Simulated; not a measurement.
## Simulated STM of Pt(110)-(3x1)-Fe surface alloy

What would an STM show on Pt(110)-(3x1)-Fe surface alloy at several biases?

Main program and level: unnamed code; plane-wave DFT, PBE, built-in PAW, in the first sound run; inputs show where later runs differ.

### 1. The starting structure

The cell holds 15 atoms: 14 Pt and 1 Fe. Its edges and angles: a = 3.920 Å, b = 8.316 Å, c = 22.844 Å, α = 90.0°, β = 90.0°, γ = 90.0°. Vacuum lies along c.

As a file:

```cif
data_structure
_symmetry_space_group_name_H-M 'P 1'
_symmetry_Int_Tables_number 1
_cell_length_a 3.9200
_cell_length_b 8.3156
_cell_length_c 22.8437
_cell_angle_alpha 90.000
_cell_angle_beta 90.000
_cell_angle_gamma 90.000
_cell_volume 744.64
loop_
_atom_site_label
_atom_site_type_symbol
_atom_site_fract_x
_atom_site_fract_y
_atom_site_fract_z
_atom_site_occupancy
Pt1 Pt 0.00000 0.00000 0.37209 1
Pt2 Pt 0.00000 0.33333 0.37209 1
Pt3 Pt 0.00000 0.66667 0.37209 1
Pt4 Pt 0.50000 0.16667 0.43276 1
Pt5 Pt 0.50000 0.50000 0.43276 1
Pt6 Pt 0.50000 0.83333 0.43276 1
Pt7 Pt 0.00000 0.00000 0.49343 1
Pt8 Pt 0.00000 0.33333 0.49343 1
Pt9 Pt 0.00000 0.66667 0.49343 1
Pt10 Pt 0.50000 0.16667 0.55410 1
Pt11 Pt 0.50000 0.50000 0.55410 1
Pt12 Pt 0.50000 0.83333 0.55410 1
Pt13 Pt 0.00000 0.00000 0.61477 1
Pt14 Pt 0.00000 0.33333 0.61477 1
Fe15 Fe 0.00000 0.66667 0.62791 1
```

### 2. Relaxing the slab

The structure is relaxed first, because levels and dipoles at a surface follow the positions of the outer atoms.

The input, input.yaml:

```yaml
crystal:
  lattice:
    - [3.92, 0.0, 0.0]
    - [0.0, 8.3155757468, 0.0]
    - [0.0, 0.0, 22.8437171645]
  atoms:
    - { symbol: Pt, position: [0.0, 0.0, 0.3720935581] }
    - { symbol: Pt, position: [0.0, 0.33333333, 0.3720935581] }
    - { symbol: Pt, position: [0.0, 0.66666667, 0.3720935581] }
    - { symbol: Pt, position: [0.5, 0.16666667, 0.4327636006] }
    - { symbol: Pt, position: [0.5, 0.5, 0.4327636006] }
    - { symbol: Pt, position: [0.5, 0.83333333, 0.4327636006] }
    - { symbol: Pt, position: [0.0, 0.0, 0.4934336431] }
    - { symbol: Pt, position: [0.0, 0.33333333, 0.4934336431] }
    - { symbol: Pt, position: [0.0, 0.66666667, 0.4934336431] }
    - { symbol: Pt, position: [0.5, 0.16666667, 0.5541036856] }
    - { symbol: Pt, position: [0.5, 0.5, 0.5541036856] }
    - { symbol: Pt, position: [0.5, 0.83333333, 0.5541036856] }
    - { symbol: Pt, position: [0.0, 0.0, 0.6147737281] }
    - { symbol: Pt, position: [0.0, 0.33333333, 0.6147737281] }
    - { symbol: Fe, position: [0.0, 0.66666667, 0.6279064419], spin: 3.0 }
magnetization:
  spin_polarized: true
kpoints:
  mp_grid: { grid: [7, 4, 1] }
hamiltonian:
  xc: pbe
scf:
  occupations: { method: fermi_dirac, width: 0.1 }
  convergence: { dr2_threshold: 1.0e-08 }
efield:
  axis: 3
  dipole_correction: true
  ramp_position: 0.97
  ramp_width: 0.06
relax:
  f_tol: 0.015
  max_steps: 90
  constraints: [{ sites: [0, 1, 2, 3, 4, 5] }]
output:
  write_potential: true
  write_density: true
  volumetric_format: npy
```

Started as:

```bash
> dft run input.yaml --threads 4 --pin off --max-ram 12288MiB --backend cpu --events-out ev --progress --plain --runs-dir out
```

Numbers of over 12 decimals in the logs are rounded to 6 here.

The program printed:

```text
Engine: dft, aarch64-unknown-linux-gnu
Pseudopotentials: kind: paw
Pseudopotential: Pt, paw, valence charge 18, recommended cutoff 420 eV (normal), Pt.paw
Pseudopotential: Fe, paw, valence charge 16, recommended cutoff 420 eV (normal), Fe.paw
Functional definition: PBE
  parameter kappa = 0.804
  parameter beta = 0.066725
  exchange = pbe_x(kappa = kappa, mu = beta*pi^2/3)
  correlation = pbe_c(beta = beta)
Crystal: 15 atoms, lattice volume = 744.638 Å³
Basis set: ecut = 420 eV, 14575 PW (Γ), exchange–correlation on 54×120×320 points (8 copies of the dense FFT grid, shifted against one another)
Bands: 163, of which v1, the nominal top of the filled ones, is band 134 counted from 1 (133 counted from 0)
Symmetry: 4 space group operations
k-points: 12 of 28
Non-local potential: Pt, projectors of the file, l = 0: 3, l = 1: 2, l = 2: 2, l = 3: 1
Non-local potential: Fe, projectors of the file, l = 0: 3, l = 1: 2, l = 2: 3, l = 3: 1
PAW form: soft (Blöchl's): semilocal exchange-correlation on the pseudo side does not see the compensation charge
PAW one-centre angular grid: Pt, 590 points (default); XC on 64 Gauss nodes
PAW one-centre angular grid: Fe, 590 points (default); XC on 64 Gauss nodes
Initial density: superposition of atomic densities (neutral atoms: chi_scale 0, normalization atom)
Starting moments: Σ|m| = 3 μB on 1 of 15 sites
Initial wavefunctions: pseudopotential atomic-orbital guess
Functional: x = pbe(κ = 0.804, μ = 0.219515), c = pbe(β = 0.066725)
SCF iter   1: F=—  HF=-179799.153877 eV  |F-HF|=—  |Δ(HF+E_count)|=         —  Δρ=2.73e-2 (↑2.73e-2 ↓2.63e-2)  dr2=2.63e1  dr2_m=3.26e-1  M=3.670 μB ∫|m|=3.841 μB  β_m=1.00  ethr=3.10e-3  p=-0.000 e·Å  D=-1.79e-6 V/Å  ΔV_dip=0.00 eV  dr2_dipole=1.10e-1  V_vac-E_F(+/−)=4.76/4.76 eV  ⟨swp⟩=7.5  Hψ=16227  notcnv=0  defer=90
Mixer restart at iter 1: flushing history
efield: sawtooth ramp at fractional position 0.9700 (set: `efield.ramp_position`, or a place that a band, a saddle search or an elastic batch's reference lends), width 0.0600; the density the first Hamiltonian is built on has a dipole p = -0.000 e·Å; the dipole correction subtracts the counter field D = -1.79e-6 V/Å, which shifts the + side's vacuum level by +0.00 eV against the − side's; the planar-averaged density in the ramp window peaks in size at 3.5e-6 e/Å³
preconditioner: auto → LDOS  [metal: Δε(μ)=0.009 eV  Ē_g=6.581 eV  σ=0.100 eV  W_gap=0.02  n_scr=168 (ndim 8)  ℏωp=16.6 eV  f_vac=0.616  D(μ)=24.41/eV (n_scr^D=196)]
spin=Collinear: LDOS preconditioning applied to the charge; magnetization (m = ρ↑ − ρ↓) channel mixes plain (no charge-response kernel on spin).
SCF iter   2: F=—  HF=-179795.599059 eV  |F-HF|=—  |Δ(HF+E_count)|=    3.55e0  Δρ=1.41e-2 (↑1.41e-2 ↓1.40e-2)  dr2=9.22e0  dr2_m=3.28e-2  M=3.963 μB ∫|m|=4.214 μB  β_m=0.43  ethr=3.10e-3  p=0.027 e·Å  D=6.66e-3 V/Å  ΔV_dip=-0.15 eV  dr2_dipole=1.14e-2  V_vac-E_F(+/−)=4.74/4.90 eV  ⟨swp⟩=2.0  Hψ=6618  notcnv=0  defer=260
density mixer auto → msr1: a metal under ldos (density of states about μ 2.39 of a free-electron gas's, 168 screened modes)
SCF iter   3: F=—  HF=-179794.872667 eV  |F-HF|=—  |Δ(HF+E_count)|=   7.26e-1  Δρ=4.73e-3 (↑4.73e-3 ↓4.65e-3)  dr2=1.40e0  dr2_m=6.75e-3  M=4.337 μB ∫|m|=4.633 μB  β_m=0.58  ethr=3.10e-3  p=0.073 e·Å  D=1.77e-2 V/Å  ΔV_dip=-0.40 eV  dr2_dipole=2.06e-2  V_vac-E_F(+/−)=4.75/5.16 eV  ⟨swp⟩=2.5  Hψ=5997  notcnv=0  defer=260
SCF iter   4: F=—  HF=-179794.953067 eV  |F-HF|=—  |Δ(HF+E_count)|=         —  Δρ=1.78e-3 (↑1.77e-3 ↓1.78e-3)  dr2=3.45e-1  dr2_m=1.57e-3  M=4.467 μB ∫|m|=4.744 μB  β_m=0.58  ethr=5.24e-4  p=0.102 e·Å  D=2.48e-2 V/Å  ΔV_dip=-0.57 eV  dr2_dipole=8.06e-3  V_vac-E_F(+/−)=4.68/5.25 eV  ⟨swp⟩=2.0  Hψ=4726  notcnv=0  defer=267
Mixer restart at iter 4: flushing history
SCF iter   5: F=—  HF=-179794.943556 eV  |F-HF|=—  |Δ(HF+E_count)|=   9.51e-3  Δρ=1.27e-3 (↑1.15e-3 ↓1.27e-3)  dr2=1.26e-1  dr2_m=9.40e-4  M=4.502 μB ∫|m|=4.765 μB  β_m=0.72  ethr=1.29e-4  p=0.113 e·Å  D=2.74e-2 V/Å  ΔV_dip=-0.63 eV  dr2_dipole=2.51e-3  V_vac-E_F(+/−)=4.68/5.31 eV  ⟨swp⟩=2.0  Hψ=5306  notcnv=0  defer=267
SCF iter   6: F=—  HF=-179794.944639 eV  |F-HF|=—  |Δ(HF+E_count)|=         —  Δρ=6.66e-4 (↑5.50e-4 ↓6.66e-4)  dr2=4.36e-2  dr2_m=5.36e-4  M=4.559 μB ∫|m|=4.806 μB  β_m=0.72  ethr=4.69e-5  p=0.122 e·Å  D=2.96e-2 V/Å  ΔV_dip=-0.68 eV  dr2_dipole=2.10e-6  V_vac-E_F(+/−)=4.65/5.33 eV  ⟨swp⟩=1.9  Hψ=5194  notcnv=0  defer=267
SCF iter   7: F=—  HF=-179794.942573 eV  |F-HF|=—  |Δ(HF+E_count)|=   2.07e-3  Δρ=4.50e-4 (↑2.29e-4 ↓4.50e-4)  dr2=4.82e-3  dr2_m=2.66e-4  M=4.604 μB ∫|m|=4.839 μB  β_m=0.86  ethr=1.63e-5  p=0.126 e·Å  D=3.07e-2 V/Å  ΔV_dip=-0.70 eV  dr2_dipole=4.03e-5  V_vac-E_F(+/−)=4.66/5.36 eV  ⟨swp⟩=2.2  Hψ=5379  notcnv=0  defer=265
SCF iter   8: F=—  HF=-179794.943680 eV  |F-HF|=—  |Δ(HF+E_count)|=   1.11e-3  Δρ=3.22e-4 (↑1.73e-4 ↓3.22e-4)  dr2=1.41e-3  dr2_m=1.66e-4  M=4.650 μB ∫|m|=4.877 μB  β_m=0.79  ethr=1.80e-6  p=0.126 e·Å  D=3.05e-2 V/Å  ΔV_dip=-0.70 eV  dr2_dipole=2.32e-6  V_vac-E_F(+/−)=4.67/5.36 eV  ⟨swp⟩=2.0  Hψ=6879  notcnv=0  defer=265
SCF iter   9: F=—  HF=-179794.943885 eV  |F-HF|=—  |Δ(HF+E_count)|=   2.05e-4  Δρ=2.15e-4 (↑7.99e-5 ↓2.15e-4)  dr2=3.35e-4  dr2_m=8.67e-5  M=4.670 μB ∫|m|=4.892 μB  β_m=0.84  ethr=5.25e-7  p=0.126 e·Å  D=3.05e-2 V/Å  ΔV_dip=-0.70 eV  dr2_dipole=1.51e-8  V_vac-E_F(+/−)=4.67/5.36 eV  ⟨swp⟩=2.2  Hψ=7043  notcnv=0  defer=265
SCF iter  10: F=—  HF=-179794.944129 eV  |F-HF|=—  |Δ(HF+E_count)|=   2.44e-4  Δρ=1.59e-4 (↑5.94e-5 ↓1.59e-4)  dr2=2.65e-4  dr2_m=5.43e-5  M=4.687 μB ∫|m|=4.905 μB  β_m=0.89  ethr=1.25e-7  p=0.125 e·Å  D=3.05e-2 V/Å  ΔV_dip=-0.70 eV  dr2_dipole=1.93e-5  V_vac-E_F(+/−)=4.67/5.37 eV  ⟨swp⟩=3.0  Hψ=7892  notcnv=0  defer=265
SCF iter  11: F=—  HF=-179794.944248 eV  |F-HF|=—  |Δ(HF+E_count)|=   1.19e-4  Δρ=8.39e-5 (↑5.08e-5 ↓8.39e-5)  dr2=1.52e-4  dr2_m=9.31e-6  M=4.701 μB ∫|m|=4.916 μB  β_m=0.84  ethr=9.87e-8  p=0.125 e·Å  D=3.03e-2 V/Å  ΔV_dip=-0.69 eV  dr2_dipole=8.27e-6  V_vac-E_F(+/−)=4.67/5.36 eV  ⟨swp⟩=2.0  Hψ=6949  notcnv=0  defer=265
SCF iter  12: F=—  HF=-179794.944264 eV  |F-HF|=—  |Δ(HF+E_count)|=   1.54e-5  Δρ=3.59e-5 (↑2.76e-5 ↓3.59e-5)  dr2=3.76e-5  dr2_m=2.42e-6  M=4.706 μB ∫|m|=4.920 μB  β_m=0.79  ethr=5.68e-8  p=0.125 e·Å  D=3.03e-2 V/Å  ΔV_dip=-0.69 eV  dr2_dipole=4.82e-8  V_vac-E_F(+/−)=4.67/5.36 eV  ⟨swp⟩=2.2  Hψ=6942  notcnv=0  defer=265
[...]
SCF iter   5: F=—  HF=-179796.200711 eV  |F-HF|=—  |Δ(HF+E_count)|=   5.64e-7  Δρ=1.50e-5 (↑1.50e-5 ↓7.87e-6)  dr2=5.09e-6  dr2_m=2.52e-7  M=5.219 μB ∫|m|=5.458 μB  β_m=0.67  ethr=2.24e-8  p=0.072 e·Å  D=1.76e-2 V/Å  ΔV_dip=-0.40 eV  dr2_dipole=8.84e-7  V_vac-E_F(+/−)=4.90/5.30 eV  ⟨swp⟩=1.7  Hψ=4625  notcnv=0  defer=258
SCF iter   6: F=—  HF=-179796.200715 eV  |F-HF|=—  |Δ(HF+E_count)|=   4.17e-6  Δρ=6.07e-6 (↑6.07e-6 ↓3.23e-6)  dr2=4.17e-7  dr2_m=4.61e-8  M=5.220 μB ∫|m|=5.458 μB  β_m=0.70  ethr=1.90e-9  p=0.072 e·Å  D=1.76e-2 V/Å  ΔV_dip=-0.40 eV  dr2_dipole=2.56e-10  V_vac-E_F(+/−)=4.90/5.30 eV  ⟨swp⟩=2.0  Hψ=6927  notcnv=0  defer=258
SCF iter   7: F=—  HF=-179796.200716 eV  |F-HF|=—  |Δ(HF+E_count)|=   4.77e-7  Δρ=2.69e-6 (↑2.32e-6 ↓2.69e-6)  dr2=1.19e-7  dr2_m=2.95e-8  M=5.220 μB ∫|m|=5.458 μB  β_m=0.80  ethr=1.56e-10  p=0.072 e·Å  D=1.76e-2 V/Å  ΔV_dip=-0.40 eV  dr2_dipole=4.34e-9  V_vac-E_F(+/−)=4.90/5.30 eV  ⟨swp⟩=2.4  Hψ=6955  notcnv=0  defer=258
SCF iter   8: F=—  HF=-179796.200716 eV  |F-HF|=—  |Δ(HF+E_count)|=   1.69e-7  Δρ=2.40e-6 (↑2.40e-6 ↓1.26e-6)  dr2=7.44e-8  dr2_m=1.51e-8  M=5.220 μB ∫|m|=5.459 μB  β_m=0.75  ethr=4.45e-11  p=0.072 e·Å  D=1.76e-2 V/Å  ΔV_dip=-0.40 eV  dr2_dipole=2.56e-9  V_vac-E_F(+/−)=4.90/5.30 eV  ⟨swp⟩=2.3  Hψ=7028  notcnv=0  defer=258
SCF iter   9: F=—  HF=-179796.200716 eV  |F-HF|=—  |Δ(HF+E_count)|=   3.59e-8  Δρ=7.03e-7 (↑7.03e-7 ↓6.32e-7)  dr2=1.06e-8  dr2_m=1.28e-9  M=5.220 μB ∫|m|=5.459 μB  β_m=0.63  ethr=2.78e-11  p=0.072 e·Å  D=1.76e-2 V/Å  ΔV_dip=-0.40 eV  dr2_dipole=4.44e-11  V_vac-E_F(+/−)=4.90/5.30 eV  ⟨swp⟩=2.4  Hψ=6960  notcnv=0  defer=258
SCF iter  10: F=—  HF=-179796.200716 eV  |F-HF|=—  |Δ(HF+E_count)|=   5.30e-9  Δρ=3.85e-7 (↑3.85e-7 ↓2.36e-7)  dr2=1.74e-9  dr2_m=4.92e-10  M=5.220 μB ∫|m|=5.459 μB  β_m=0.56  ethr=3.96e-12  p=0.072 e·Å  D=1.76e-2 V/Å  ΔV_dip=-0.40 eV  dr2_dipole=6.22e-11  V_vac-E_F(+/−)=4.90/5.30 eV  ⟨swp⟩=3.0  Hψ=7890  notcnv=0  defer=258
SCF iter  11: F=-179796.200716 eV  HF=-179796.200716 eV  |F-HF|=2.21e-9  |Δ(HF+E_count)|=   2.59e-9  Δρ=5.02e-7 (↑2.39e-7 ↓5.02e-7)  dr2=4.52e-9  dr2_m=3.87e-10  M=5.220 μB ∫|m|=5.459 μB  ethr=1.00e-12  p=0.072 e·Å  D=1.76e-2 V/Å  ΔV_dip=-0.40 eV  dr2_dipole=1.55e-10  V_vac-E_F(+/−)=4.90/5.30 eV  ⟨swp⟩=6.0  Hψ=21399  notcnv=0
SCF 5 converged in 11 iterations: F = -179796.200716 eV  dr2 = 4.52e-9
relax step   5: F+E_penalty+E_count = -179796.20071576 eV  Δ(F+E_penalty+E_count) = -2.105e-4 eV  max|allowed force component| = 9.019e-3 eV/Å  Δτ_max = 0.0084 Å  (11 SCF iters, accepted)
NSCF: frozen V_eff on 12 k-points
the band table was solved once a step of the walk had ended and its energy, with any forces and stress, was formed, with the checks that follow a solve (18562 applications of the Hamiltonian). They found nothing against the state; the energy, forces and stress were not computed again (output.eigenvalues in the input reference)
WARN: The output density's exchange-correlation potential varies sharply where the density is thin. Do not read a vacuum level from v_tot or v_xc, or from such a field of the output density. On a cell that repeats whose density bears no net charge and no dipole along the vacuum's axis use v_es (v_loc + v_h of the components); under efield.dipole_correction with no amplitude use v_es + v_field, which holds any externa [...]
SCF converged after 11 iterations
Magnetization: 5.2202 μB (136.6101 up, 131.3899 down)
Absolute magnetization: 5.4599 μB (∫|ρ↑−ρ↓|, with the PAW one-centre terms)
Spin contamination: 0.8720 ħ² per cell (⟨S²⟩ above its minimum at these occupations)
Per-site moments (μB) at R_I (Å): [(0.062657, 1.143392), (0.062657, 1.143392), (0.079621, 1.143392), (0.022758, 1.143392), (0.058321, 1.143392), (0.058321, 1.143392), (0.080874, 1.128979), (0.080874, 1.128979), (0.229810, 1.058430), (0.103955, 1.115095), (0.250563, 1.064815), (0.250563, 1.064815), (0.189677, 1.095797), (0.189677, 1.095797), (3.320293, 1.058430)]
Free energy (F): -179796.200716 eV
Harris-Foulkes:  -179796.200716 eV  (|F-HF|=2.21e-9)
Internal energy: -179795.429731 eV  (E = F + TS)
E sigma→0 (E₀):  -179795.815223 eV
Entropy (-TS):   -0.770985 eV (-51.399 meV/atom)
Fermi energy:    3.321430 eV
Dipole field:    D = 0.017596 V/Å  (p = 0.072409 e·Å, saw-weighted, corrected)
Work function:   Φ+ = 4.9001 eV   Φ− = 5.3021 eV
Levels:          The Fermi level and band energies are counted from a zero that moves with the ramp; work functions are not
--- Per-component energies (eV) ---
  E_band       = -7205.582764
  E_kinetic    = 9255.090004
  E_local      = -391841.156733  (includes V_loc(G=0)·N_el)
  E_nonlocal   = 3029.399948
  E_hartree    = 190533.051818
  E_xc         = -3767.053564
  E_vxc        = -4369.369361  (∫ρ·V_xc dr)
  E_paw        = -133727.454471  (= ΣΔE_a)
  E_vpaw       = -4346.245031  (= ΣTr[D̂ρ^β])
  E_aug_tail   = 0.003634  (compensation charges beyond the density's cutoff)
  E_efield     = 0.000637  (sawtooth field / dipole correction)
  E_vefield    = 0.593128  (∫n·V_field dr)
  E_ewald      = 146722.688996
  E_smearing   = -0.770985  (= −TS)
  E_closure    = 0.000000  (closes the sum)
  Σ components = -179796.200716   (vs F -179796.200716, Δ=0.00e0)
--- Forces (eV/Å), atoms counted from 1 ---
  atom   1  Pt     0.00000000    -0.01689144     0.70405110
  atom   2  Pt     0.00000000     0.01689144     0.70405110
  atom   3  Pt     0.00000000     0.00000000     0.53616459
  atom   4  Pt     0.00000000     0.00000000    -0.85637966
  atom   5  Pt     0.00000000     0.11717737    -0.54891693
  atom   6  Pt     0.00000000    -0.11717737    -0.54891693
  atom   7  Pt     0.00000000     0.00021624    -0.00347961
  atom   8  Pt     0.00000000    -0.00021624    -0.00347961
  atom   9  Pt     0.00000000     0.00000000    -0.00174539
  atom  10  Pt     0.00000000     0.00000000     0.00351974
  atom  11  Pt     0.00000000     0.00086922     0.00013530
  atom  12  Pt     0.00000000    -0.00086922     0.00013530
  atom  13  Pt     0.00000000     0.00116343     0.00291152
  atom  14  Pt     0.00000000    -0.00116343     0.00291152
  atom  15  Fe     0.00000000     0.00000000     0.00901867
  max |Σ_I F_I| component: 1.93e-5 eV/Å
--- Band table (eV; the first three rows and the last of 24) ---
  k-point 0 ↑: bands = [... 130 lower, 2.9687, 3.0180, 3.0242, 3.0718, 3.1016, 3.1034, 3.1624, 3.4754, ... 25 higher]
  k-point 1 ↑: bands = [... 130 lower, 2.8921, 2.9540, 3.1632, 3.2029, 3.2137, 3.3453, 3.3924, 3.4300, ... 25 higher]
  k-point 2 ↑: bands = [... 130 lower, 2.7905, 3.0039, 3.0825, 3.0831, 3.3226, 3.3592, 3.4504, 3.4707, ... 25 higher]
  k-point 11 ↓: bands = [... 130 lower, 3.3662, 3.4301, 3.5278, 3.5628, 3.7080, 3.8145, 3.9651, 4.0900, ... 25 higher]
--- Relaxed structure (5 steps of the walk, 5 accepted, 0 SCFs on fresh bases) ---
  F+E_penalty+E_count = -179796.20071576 eV   max|allowed force component| = 9.019e-3 eV/Å
  atoms:
    - { symbol: Pt, position: [0.0, 1.6666666713405223e-9, 0.3720935581] }
    - { symbol: Pt, position: [0.0, 0.333333, 0.3720935581] }
    - { symbol: Pt, position: [0.0, 0.666667, 0.3720935581] }
    - { symbol: Pt, position: [0.5, 0.166667, 0.4327636006] }
    - { symbol: Pt, position: [0.5, 0.500000, 0.4327636006] }
    - { symbol: Pt, position: [0.5, 0.833333, 0.4327636006] }
    - { symbol: Pt, position: [0, 0.000120499, 0.494559] }
    - { symbol: Pt, position: [0, 0.333213, 0.494559] }
    - { symbol: Pt, position: [0.0, 0.666667, 0.496915] }
    - { symbol: Pt, position: [0.5, 0.166667, 0.561496] }
    - { symbol: Pt, position: [0.5, 0.505019, 0.565136] }
    - { symbol: Pt, position: [0.5, 0.828315, 0.565136] }
    - { symbol: Pt, position: [0, -0.00372375, 0.614362] }
    - { symbol: Pt, position: [0.0, 0.337057, 0.614362] }
    - { symbol: Fe, position: [0.0, 0.666667, 0.609239] }
```

It took 14 min on 4 threads of Arm Neoverse V1, shared host; peak memory 3.5 GiB.

The steps of the relaxation:

```csv
step,energy less that of the first step (eV),largest force component (eV/Å)
1,0.0000,2.0633
2,-0.9697,1.4923
3,-1.2361,0.2832
4,-1.2562,0.0302
5,-1.2565,0.0090
```

The run keeps the 4 symmetry operations that it works with, so distortions that break them were not tested.

The atoms that moved most (Å):

```csv
atom,dx,dy,dz,length
Fe15,0.000,0.000,-0.426,0.426
Pt11,0.000,0.042,0.252,0.255
Pt12,0.000,-0.042,0.252,0.255
Pt10,0.000,0.000,0.169,0.169
Pt9,0.000,0.000,0.080,0.080
Pt14,0.000,0.031,-0.009,0.032
Pt13,0.000,-0.031,-0.009,0.032
Pt7,0.000,0.001,0.026,0.026
```

This step gave:

```yaml
energy_at_zero_smearing: -179795.8152 eV
total_moment: 5.220 μB
work_function_upper_face: 4.900 eV
work_function_lower_face: 5.302 eV
dipole_along_the_normal: 0.07241 e·Å
step_between_the_vacuum_levels: -0.4020 eV
```

Site moment by atom:

```csv
atom,site moment (μB)
Pt1,0.06
Pt2,0.06
Pt3,0.08
Pt4,0.02
Pt5,0.06
Pt6,0.06
Pt7,0.08
Pt8,0.08
Pt9,0.23
Pt10,0.10
Pt11,0.25
Pt12,0.25
Pt13,0.19
Pt14,0.19
Fe15,3.32
```

The relaxation took 5 steps and lowered the energy by 1.3 eV; the largest force on the free atoms ends at 0.0090 eV/Å.

The work function of the upper face is 4.90 eV.

(Part 1 of 3 ends here.)

[Logs are printed without paths, hosts, clocks, repeated set-up lines and the standing remarks that a program may print on its own settings, such as how far it seeks lower states.]

[Hosts, paths, dates, database ids (printed as entryN), source tags and the programs' standing remarks are cut or masked in the printed files.]
